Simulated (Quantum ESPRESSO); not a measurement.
# Carriers in Na3SF (invented, antiperovskite type), part 4 of 6

Aim: where do the bands of Na3SF (invented, antiperovskite type) have their extrema, how heavy are electrons and holes, and what Seebeck coefficient follows?

Quantum ESPRESSO 7.5; DFT PBEsol, scalar-relativistic, plane waves, GBRV ultrasoft pseudopotentials.

So far, gap on the ground-state mesh (eV): step 2 (a first look on a coarse mesh) 1.97; step 3 (relaxing cell and atoms, occupations fixed, SCF threshold …) 2.64. The relaxed cell has a = 5.143 Å (conventional setting).

### 5. Bands over the whole zone

A mesh of 10×10×10 points at fixed density shows where the extrema lie and feeds the interpolation.

The input, nscf.in:

```
&control
  verbosity = 'high'
   calculation = 'nscf'
   prefix = 'x'
   outdir = './tmp'
   pseudo_dir = './pseudo'
/
&system
  nbnd = 31
   ibrav = 0
   nat = 5
   ntyp = 3
   ecutwfc = 45.0
   ecutrho = 270.0
   occupations = 'fixed'
/
&electrons
  diago_full_acc = .true.
  diago_thr_init = 1.0d-9
   conv_thr = 1.0d-12
   mixing_beta = 0.7
   electron_maxstep = 100
/
ATOMIC_SPECIES
 F      18.9984  F.upf
 S      32.0600  S.upf
 Na     22.9898  Na.upf
CELL_PARAMETERS angstrom
     5.143499775    0.000000000    0.000000000
     0.000000000    5.143499775    0.000000000
     0.000000000    0.000000000    5.143499775
ATOMIC_POSITIONS crystal
 F      0.000000000   0.000000000   0.000000000
 S      0.500000000   0.500000000   0.500000000
 Na     0.500000000   0.500000000   0.000000000
 Na     0.500000000   0.000000000   0.500000000
 Na     0.000000000   0.500000000   0.500000000
K_POINTS automatic
 10 10 10 0 0 0
```

On the command line:

```console
$ OMP_NUM_THREADS=1 mpirun -n 4 pw.x -nk 4 -in nscf.in > nscf.out
```

What it wrote:

```text
[banner, memory and clock lines left out]
Program PWSCF v.7.5

     Atomic positions and unit cell read from directory:
     ./tmp/x.save/

     Message from routine setup:
     using ibrav=0 with symmetry is DISCOURAGED, use correct ibrav instead

     G-vector sticks info

     bravais-lattice index     =            0
     lattice parameter (alat)  =       9.7198  a.u.
     unit-cell volume          =     918.2750 (a.u.)^3
     number of atoms/cell      =            5
     number of atomic types    =            3
     number of electrons       =        40.00
     number of Kohn-Sham states=           31
     kinetic-energy cutoff     =      45.0000  Ry
     charge density cutoff     =     270.0000  Ry
     Exchange-correlation= SLA  PW   PSX  PSC
                           (   1   4  10   8   0   0   0)

     celldm(1)=   9.719806  celldm(2)=   0.000000  celldm(3)=   0.000000
     celldm(4)=   0.000000  celldm(5)=   0.000000  celldm(6)=   0.000000

     crystal axes: (cart. coord. in units of alat)
               a(1) = (   1.000000   0.000000   0.000000 )
               a(2) = (   0.000000   1.000000   0.000000 )
               a(3) = (   0.000000   0.000000   1.000000 )

     reciprocal axes: (cart. coord. in units 2 pi/alat)
               b(1) = (  1.000000  0.000000  0.000000 )
               b(2) = (  0.000000  1.000000  0.000000 )
               b(3) = (  0.000000  0.000000  1.000000 )

     PseudoPot. # 1 for F  read from file:
     ./pseudo/F.upf
     Pseudo is Ultrasoft, Zval =  7.0
     Using radial grid of  799 points,  4 beta functions with:
                l(1) =   0
                l(2) =   0
                l(3) =   1
                l(4) =   1
     Q(r) pseudized with  8 coefficients,  rinner =    0.950   0.950   0.950

     PseudoPot. # 2 for S  read from file:
     ./pseudo/S.upf
     Pseudo is Ultrasoft + core correction, Zval =  6.0
     Using radial grid of  907 points,  6 beta functions with:
                l(1) =   0
                l(2) =   0
                l(3) =   1
                l(4) =   1
                l(5) =   2
                l(6) =   2
     Q(r) pseudized with  8 coefficients,  rinner =    1.300   1.300   1.300
                                                       1.300   1.300

     PseudoPot. # 3 for Na read from file:
     ./pseudo/Na.upf
     Pseudo is Ultrasoft, Zval =  9.0
     Using radial grid of  819 points,  5 beta functions with:
                l(1) =   0
                l(2) =   0
                l(3) =   1
                l(4) =   1
                l(5) =   2
     Q(r) pseudized with  8 coefficients,  rinner =    1.250   1.250   1.250
                                                       1.250   1.250

     atomic species   valence    mass     pseudopotential
     F                 7.00    18.99840     F ( 1.00)
     S                 6.00    32.06000     S ( 1.00)
     Na                9.00    22.98980     Na( 1.00)

     48 Sym. Ops., with inversion, found

   Cartesian axes

     site n.     atom                  positions (alat units)
         1        F      tau(   1) = (   0.0000000   0.0000000   0.0000000  )
         2        S      tau(   2) = (   0.5000000   0.5000000   0.5000000  )
         3        Na     tau(   3) = (   0.5000000   0.5000000   0.0000000  )
         4        Na     tau(   4) = (   0.5000000   0.0000000   0.5000000  )
         5        Na     tau(   5) = (   0.0000000   0.5000000   0.5000000  )

   Crystallographic axes

     site n.     atom                  positions (cryst. coord.)
         1        F      tau(   1) = (  0.0000000  0.0000000  0.0000000  )
         2        S      tau(   2) = (  0.5000000  0.5000000  0.5000000  )
         3        Na     tau(   3) = (  0.5000000  0.5000000  0.0000000  )
         4        Na     tau(   4) = (  0.5000000  0.0000000  0.5000000  )
         5        Na     tau(   5) = (  0.0000000  0.5000000  0.5000000  )

     number of k points=    56
                       cart. coord. in units 2pi/alat
        k(    1) = (   0.0000000   0.0000000   0.0000000), wk =   0.0020000
        k(    2) = (   0.0000000   0.0000000   0.1000000), wk =   0.0120000
        k(    3) = (   0.0000000   0.0000000   0.2000000), wk =   0.0120000
        k(    4) = (   0.0000000   0.0000000   0.3000000), wk =   0.0120000
        k(    5) = (   0.0000000   0.0000000   0.4000000), wk =   0.0120000
        k(    6) = (   0.0000000   0.0000000  -0.5000000), wk =   0.0060000
        [...]

                       cryst. coord.
        k(    1) = (   0.0000000   0.0000000   0.0000000), wk =   0.0020000
        k(    2) = (   0.0000000   0.0000000   0.1000000), wk =   0.0120000
        k(    3) = (   0.0000000   0.0000000   0.2000000), wk =   0.0120000
        k(    4) = (   0.0000000   0.0000000   0.3000000), wk =   0.0120000
        k(    5) = (   0.0000000   0.0000000   0.4000000), wk =   0.0120000
        k(    6) = (   0.0000000   0.0000000  -0.5000000), wk =   0.0060000
        [...]

     Dense  grid:    68891 G-vectors     FFT dimensions: (  54,  54,  54)

     Smooth grid:    37529 G-vectors     FFT dimensions: (  45,  45,  45)

     Dynamical RAM for                 wfc:       2.21 MB

     Dynamical RAM for     wfc (w. buffer):       2.21 MB

     Dynamical RAM for           str. fact:       3.15 MB

     Dynamical RAM for           local pot:       0.00 MB

     Dynamical RAM for          nlocal pot:       4.64 MB

     Dynamical RAM for                qrad:       3.96 MB

     Dynamical RAM for          rho,v,vnew:       6.76 MB

     Dynamical RAM for           G-vectors:       4.23 MB

     Dynamical RAM for          h,s,v(r/c):       0.18 MB

     Dynamical RAM for          <psi|beta>:       0.03 MB

     Dynamical RAM for                 psi:       4.43 MB

     Dynamical RAM for                hpsi:       4.43 MB

     Dynamical RAM for                spsi:       4.43 MB

     Dynamical RAM for      wfcinit/wfcrot:       4.45 MB

     Dynamical RAM for           addusdens:      50.46 MB

     The potential is recalculated from file :
     ./tmp/x.save/charge-density

     Starting wfcs are   23 randomized atomic wfcs +    8 random wfcs

     Band Structure Calculation
     Davidson diagonalization with overlap

     Computing kpt #:     1  of    14 on this pool

     Computing kpt #:     2  of    14 on this pool

     Computing kpt #:     3  of    14 on this pool

     Computing kpt #:     4  of    14 on this pool

     Computing kpt #:     5  of    14 on this pool

     Computing kpt #:     6  of    14 on this pool

     Computing kpt #:     7  of    14 on this pool

     Computing kpt #:     8  of    14 on this pool

     Computing kpt #:     9  of    14 on this pool

     Computing kpt #:    10  of    14 on this pool
     c_bands:  1 eigenvalues not converged

     Computing kpt #:    11  of    14 on this pool

     Computing kpt #:    12  of    14 on this pool

     Computing kpt #:    13  of    14 on this pool

     Computing kpt #:    14  of    14 on this pool

     ethr =  1.00E-09,  avg # of iterations = 39.4

     End of band structure calculation

          k = 0.0000 0.0000 0.0000 (  4697 PWs)   bands (ev):

   -50.4049 -50.4018 -50.4018 -22.5273 -22.5273 -22.5273 -22.5172 -22.5172
   -22.5172 -22.4531 -22.4531 -22.4531 -18.8319 -10.3191  -0.8717  -0.8717
    -0.8717  -0.4093  -0.4093  -0.4093   2.2281   5.8432   5.8432   8.4435
     8.4435   8.4435   8.4712   8.4712   8.4712  10.9970  10.9970

          k = 0.0000 0.0000 0.1000 (  4689 PWs)   bands (ev):

   -50.4048 -50.4019 -50.4018 -22.5269 -22.5269 -22.5269 -22.5173 -22.5173
   -22.5172 -22.4539 -22.4533 -22.4533 -18.8318 -10.3115  -0.9045  -0.8598
    -0.8598  -0.4705  -0.4196  -0.4196   2.3517   5.8327   5.9012   8.0029
     8.0029   8.4211   8.4723   8.8416   8.8416  10.2442  11.2019

          k = 0.0000 0.0000 0.2000 (  4701 PWs)   bands (ev):

   -50.4046 -50.4020 -50.4018 -22.5260 -22.5260 -22.5259 -22.5177 -22.5177
   -22.5173 -22.4562 -22.4538 -22.4538 -18.8316 -10.2915  -1.0048  -0.8252
    -0.8252  -0.5947  -0.4499  -0.4499   2.6781   5.7203   6.0746   7.5788
     7.5788   8.4368   8.5524   9.0828   9.0828   9.3790  11.7252

          k = 0.0000 0.0000 0.3000 (  4685 PWs)   bands (ev):

   -50.4043 -50.4023 -50.4018 -22.5246 -22.5246 -22.5246 -22.5184 -22.5184
   -22.5174 -22.4592 -22.4545 -22.4545 -18.8313 -10.2665  -1.1507  -0.7717
    -0.7717  -0.6957  -0.4982  -0.4982   3.1291   5.3972   6.3615   7.2471
     7.2471   8.5866   8.6618   8.7413   9.2041   9.2041  11.9529

     [... levels at further points cut ...]
          k =-0.5000-0.5000-0.5000 (  4680 PWs)   bands (ev):

   -50.4028 -50.4028 -50.4028 -22.5333 -22.5333 -22.5333 -22.5123 -22.5068
   -22.5068 -22.5068 -22.4374 -22.4374 -18.8299 -10.0778  -1.1527  -1.1527
    -1.1527  -0.7255  -0.7255  -0.7255   5.0601   5.0601   5.0601   7.5583
     7.5583   7.5583   7.6244   9.1014  10.9092  10.9092  12.9186

     highest occupied, lowest unoccupied level (ev):    -0.4093    2.2281

     XML data file, pseudopotentials, collected wavefunctions
```

The job ended after 22 s (4 MPI ranks of Arm Neoverse V2, shared host; peak memory 0.11 GiB).

Numbers from this step:

```yaml
gap_on_the_band_mesh: 2.637 eV
```

### 6. Bands along a path

Eigenvalues along a path through the zone show the dispersion between the points of the mesh.

A path through the symmetry points, for the eye.

bands.in, as its differences from nscf.in of step 5:

```diff
@@ -2,3 +2,3 @@
   verbosity = 'high'
-   calculation = 'nscf'
+   calculation = 'bands'
    prefix = 'x'
@@ -37,3 +37,12 @@
  Na     0.000000000   0.500000000   0.500000000
-K_POINTS automatic
- 10 10 10 0 0 0
+K_POINTS crystal
+ 50
+   0.000000000  0.000000000  0.000000000 1
+   0.000000000  0.062500000  0.000000000 1
+   0.000000000  0.125000000  0.000000000 1
+   0.000000000  0.187500000  0.000000000 1
+   0.000000000  0.250000000  0.000000000 1
+   0.000000000  0.312500000  0.000000000 1
+   0.000000000  0.375000000  0.000000000 1
+   0.000000000  0.437500000  0.000000000 1
+      [... 42 more points cut here ...]
```

On the command line:

```console
$ OMP_NUM_THREADS=1 mpirun -n 4 pw.x -nk 4 -in bands.in > bands.out
```

What it wrote:

```text
[banner, memory and clock lines left out]
Program PWSCF v.7.5

     Atomic positions and unit cell read from directory:
     ./tmp/x.save/

     Message from routine setup:
     using ibrav=0 with symmetry is DISCOURAGED, use correct ibrav instead

     G-vector sticks info

     bravais-lattice index     =            0
     lattice parameter (alat)  =       9.7198  a.u.
     unit-cell volume          =     918.2750 (a.u.)^3
     number of atoms/cell      =            5
     number of atomic types    =            3
     number of electrons       =        40.00
     number of Kohn-Sham states=           31
     kinetic-energy cutoff     =      45.0000  Ry
     charge density cutoff     =     270.0000  Ry
     Exchange-correlation= SLA  PW   PSX  PSC
                           (   1   4  10   8   0   0   0)

     celldm(1)=   9.719806  celldm(2)=   0.000000  celldm(3)=   0.000000
     celldm(4)=   0.000000  celldm(5)=   0.000000  celldm(6)=   0.000000

     crystal axes: (cart. coord. in units of alat)
               a(1) = (   1.000000   0.000000   0.000000 )
               a(2) = (   0.000000   1.000000   0.000000 )
               a(3) = (   0.000000   0.000000   1.000000 )

     reciprocal axes: (cart. coord. in units 2 pi/alat)
               b(1) = (  1.000000  0.000000  0.000000 )
               b(2) = (  0.000000  1.000000  0.000000 )
               b(3) = (  0.000000  0.000000  1.000000 )

     PseudoPot. # 1 for F  read from file:
     ./pseudo/F.upf
     Pseudo is Ultrasoft, Zval =  7.0
     Using radial grid of  799 points,  4 beta functions with:
                l(1) =   0
                l(2) =   0
                l(3) =   1
                l(4) =   1
     Q(r) pseudized with  8 coefficients,  rinner =    0.950   0.950   0.950

     PseudoPot. # 2 for S  read from file:
     ./pseudo/S.upf
     Pseudo is Ultrasoft + core correction, Zval =  6.0
     Using radial grid of  907 points,  6 beta functions with:
                l(1) =   0
                l(2) =   0
                l(3) =   1
                l(4) =   1
                l(5) =   2
                l(6) =   2
     Q(r) pseudized with  8 coefficients,  rinner =    1.300   1.300   1.300
                                                       1.300   1.300

     PseudoPot. # 3 for Na read from file:
     ./pseudo/Na.upf
     Pseudo is Ultrasoft, Zval =  9.0
     Using radial grid of  819 points,  5 beta functions with:
                l(1) =   0
                l(2) =   0
                l(3) =   1
                l(4) =   1
                l(5) =   2
     Q(r) pseudized with  8 coefficients,  rinner =    1.250   1.250   1.250
                                                       1.250   1.250

     atomic species   valence    mass     pseudopotential
     F                 7.00    18.99840     F ( 1.00)
     S                 6.00    32.06000     S ( 1.00)
     Na                9.00    22.98980     Na( 1.00)

     48 Sym. Ops., with inversion, found

   Cartesian axes

     site n.     atom                  positions (alat units)
         1        F      tau(   1) = (   0.0000000   0.0000000   0.0000000  )
         2        S      tau(   2) = (   0.5000000   0.5000000   0.5000000  )
         3        Na     tau(   3) = (   0.5000000   0.5000000   0.0000000  )
         4        Na     tau(   4) = (   0.5000000   0.0000000   0.5000000  )
         5        Na     tau(   5) = (   0.0000000   0.5000000   0.5000000  )

   Crystallographic axes

     site n.     atom                  positions (cryst. coord.)
         1        F      tau(   1) = (  0.0000000  0.0000000  0.0000000  )
         2        S      tau(   2) = (  0.5000000  0.5000000  0.5000000  )
         3        Na     tau(   3) = (  0.5000000  0.5000000  0.0000000  )
         4        Na     tau(   4) = (  0.5000000  0.0000000  0.5000000  )
         5        Na     tau(   5) = (  0.0000000  0.5000000  0.5000000  )

     number of k points=    50
                       cart. coord. in units 2pi/alat
        k(    1) = (   0.0000000   0.0000000   0.0000000), wk =   0.0400000
        k(    2) = (   0.0000000   0.0625000   0.0000000), wk =   0.0400000
        k(    3) = (   0.0000000   0.1250000   0.0000000), wk =   0.0400000
        k(    4) = (   0.0000000   0.1875000   0.0000000), wk =   0.0400000
        k(    5) = (   0.0000000   0.2500000   0.0000000), wk =   0.0400000
        k(    6) = (   0.0000000   0.3125000   0.0000000), wk =   0.0400000
        [...]

                       cryst. coord.
        k(    1) = (   0.0000000   0.0000000   0.0000000), wk =   0.0400000
        k(    2) = (   0.0000000   0.0625000   0.0000000), wk =   0.0400000
        k(    3) = (   0.0000000   0.1250000   0.0000000), wk =   0.0400000
        k(    4) = (   0.0000000   0.1875000   0.0000000), wk =   0.0400000
        k(    5) = (   0.0000000   0.2500000   0.0000000), wk =   0.0400000
        k(    6) = (   0.0000000   0.3125000   0.0000000), wk =   0.0400000
        [...]

     Dense  grid:    68891 G-vectors     FFT dimensions: (  54,  54,  54)

     Smooth grid:    37529 G-vectors     FFT dimensions: (  45,  45,  45)

     Dynamical RAM for                 wfc:       2.21 MB

     Dynamical RAM for     wfc (w. buffer):       2.21 MB

     Dynamical RAM for           str. fact:       3.15 MB

     Dynamical RAM for           local pot:       0.00 MB

     Dynamical RAM for          nlocal pot:       4.64 MB

     Dynamical RAM for                qrad:       3.96 MB

     Dynamical RAM for          rho,v,vnew:       6.76 MB

     Dynamical RAM for           G-vectors:       4.23 MB

     Dynamical RAM for          h,s,v(r/c):       0.18 MB

     Dynamical RAM for          <psi|beta>:       0.03 MB

     Dynamical RAM for                 psi:       4.43 MB

     Dynamical RAM for                hpsi:       4.43 MB

     Dynamical RAM for                spsi:       4.43 MB

     Dynamical RAM for      wfcinit/wfcrot:       4.45 MB

     Dynamical RAM for           addusdens:      50.46 MB

     The potential is recalculated from file :
     ./tmp/x.save/charge-density

     Starting wfcs are   23 randomized atomic wfcs +    8 random wfcs

     Band Structure Calculation
     Davidson diagonalization with overlap

     Computing kpt #:     1  of    13 on this pool

     Computing kpt #:     2  of    13 on this pool

     Computing kpt #:     3  of    13 on this pool

     Computing kpt #:     4  of    13 on this pool

     Computing kpt #:     5  of    13 on this pool

     Computing kpt #:     6  of    13 on this pool

     Computing kpt #:     7  of    13 on this pool

     Computing kpt #:     8  of    13 on this pool

     Computing kpt #:     9  of    13 on this pool

     Computing kpt #:    10  of    13 on this pool

     Computing kpt #:    11  of    13 on this pool

     Computing kpt #:    12  of    13 on this pool

     Computing kpt #:    13  of    13 on this pool

     ethr =  1.00E-09,  avg # of iterations = 36.1

     End of band structure calculation

          k = 0.0000 0.0000 0.0000 (  4697 PWs)   bands (ev):

   -50.4049 -50.4018 -50.4018 -22.5273 -22.5273 -22.5273 -22.5172 -22.5172
   -22.5172 -22.4531 -22.4531 -22.4531 -18.8319 -10.3191  -0.8717  -0.8717
    -0.8717  -0.4093  -0.4093  -0.4093   2.2281   5.8432   5.8432   8.4435
     8.4435   8.4435   8.4712   8.4712   8.4712  10.9970  10.9970

          k = 0.0000 0.0625 0.0000 (  4689 PWs)   bands (ev):

   -50.4049 -50.4018 -50.4018 -22.5271 -22.5271 -22.5271 -22.5173 -22.5173
   -22.5172 -22.4534 -22.4531 -22.4531 -18.8319 -10.3161  -0.8844  -0.8670
    -0.8670  -0.4347  -0.4133  -0.4133   2.2775   5.8410   5.8658   8.1744
     8.1744   8.4474   8.4549   8.7125   8.7125  10.5778  11.0775

          k = 0.0000 0.1250 0.0000 (  4701 PWs)   bands (ev):

   -50.4048 -50.4019 -50.4018 -22.5267 -22.5267 -22.5267 -22.5174 -22.5174
   -22.5173 -22.4544 -22.4534 -22.4534 -18.8318 -10.3074  -0.9232  -0.8531
    -0.8531  -0.4998  -0.4254  -0.4254   2.4174   5.8200   5.9337   7.8909
     7.8909   8.4073   8.4881   8.9159   8.9159  10.0227  11.3152

          k = 0.0000 0.1875 0.0000 (  4693 PWs)   bands (ev):

   -50.4047 -50.4020 -50.4018 -22.5261 -22.5261 -22.5261 -22.5177 -22.5177
   -22.5173 -22.4559 -22.4537 -22.4537 -18.8316 -10.2945  -0.9888  -0.8306
    -0.8306  -0.5793  -0.4451  -0.4451   2.6290   5.7449   6.0466   7.6277
     7.6277   8.4215   8.5401   9.0604   9.0604   9.4836  11.6951

     [... levels at further points cut ...]
          k = 0.5000 0.5000 0.0000 (  4684 PWs)   bands (ev):

   -50.4028 -50.4028 -50.4028 -22.5334 -22.5202 -22.5202 -22.5197 -22.5197
   -22.5068 -22.4875 -22.4578 -22.4374 -18.8303 -10.1573  -1.4085  -1.4085
    -0.6110  -0.6098  -0.4915  -0.4915   4.2164   5.4569   5.9204   5.9204
     7.1106   7.1106  10.0647  10.4488  10.4488  10.4807  10.5358

     XML data file, pseudopotentials, collected wavefunctions
```

Elapsed: 19 s, on 4 MPI ranks; peak memory 0.11 GiB; 75 s of CPU time.

Electronic bands along the path, in eV, zero at the Fermi or highest occupied level of the dense run; v1 is the highest filled band, c1 the lowest empty one:

```
    point     v4     v3     v2     v1    c1    c2    c3    c4
        Γ  -0.46   0.00   0.00   0.00  2.64  6.25  6.25  8.85
  halfway  -0.39  -0.24  -0.06  -0.06  3.30  6.00  6.61  7.81
        X  -0.23  -0.23  -0.21  -0.21  4.41  4.97  7.38  7.38
  halfway  -0.22  -0.21  -0.15  -0.12  4.83  4.93  6.49  7.36
        M  -0.20  -0.20  -0.08  -0.08  4.63  5.87  6.33  6.33
  halfway  -0.34  -0.26  -0.10  -0.05  3.81  5.95  6.33  7.66
        Γ  -0.46   0.00   0.00   0.00  2.64  6.25  6.25  8.85
  halfway  -0.65  -0.16  -0.13  -0.13  4.25  6.15  6.15  6.68
        R  -0.74  -0.32  -0.32  -0.32  5.47  5.47  5.47  7.97
  halfway  -0.50  -0.27  -0.14  -0.11  4.97  5.39  5.95  7.00
        X  -0.23  -0.23  -0.21  -0.21  4.41  4.97  7.38  7.38
jump to R  -0.74  -0.32  -0.32  -0.32  5.47  5.47  5.47  7.97
  halfway  -0.49  -0.26  -0.18  -0.18  4.98  5.81  5.81  6.68
        M  -0.20  -0.20  -0.08  -0.08  4.63  5.87  6.33  6.33
```

On this path the gap is direct, 2.64 eV, with the valence top at Γ and the conduction bottom at Γ.

(Part 4 of 6 ends here.)

[Launcher and loader lines and one remark on files are left out of these logs.]

[Logs are printed without paths, hosts, clocks, repeated set-up lines and the standing remarks that a program may print on its own settings, such as how far it seeks lower states.]

[Hosts, paths, dates, database ids (printed as entryN), source tags and the programs' standing remarks are cut or masked in the printed files.]
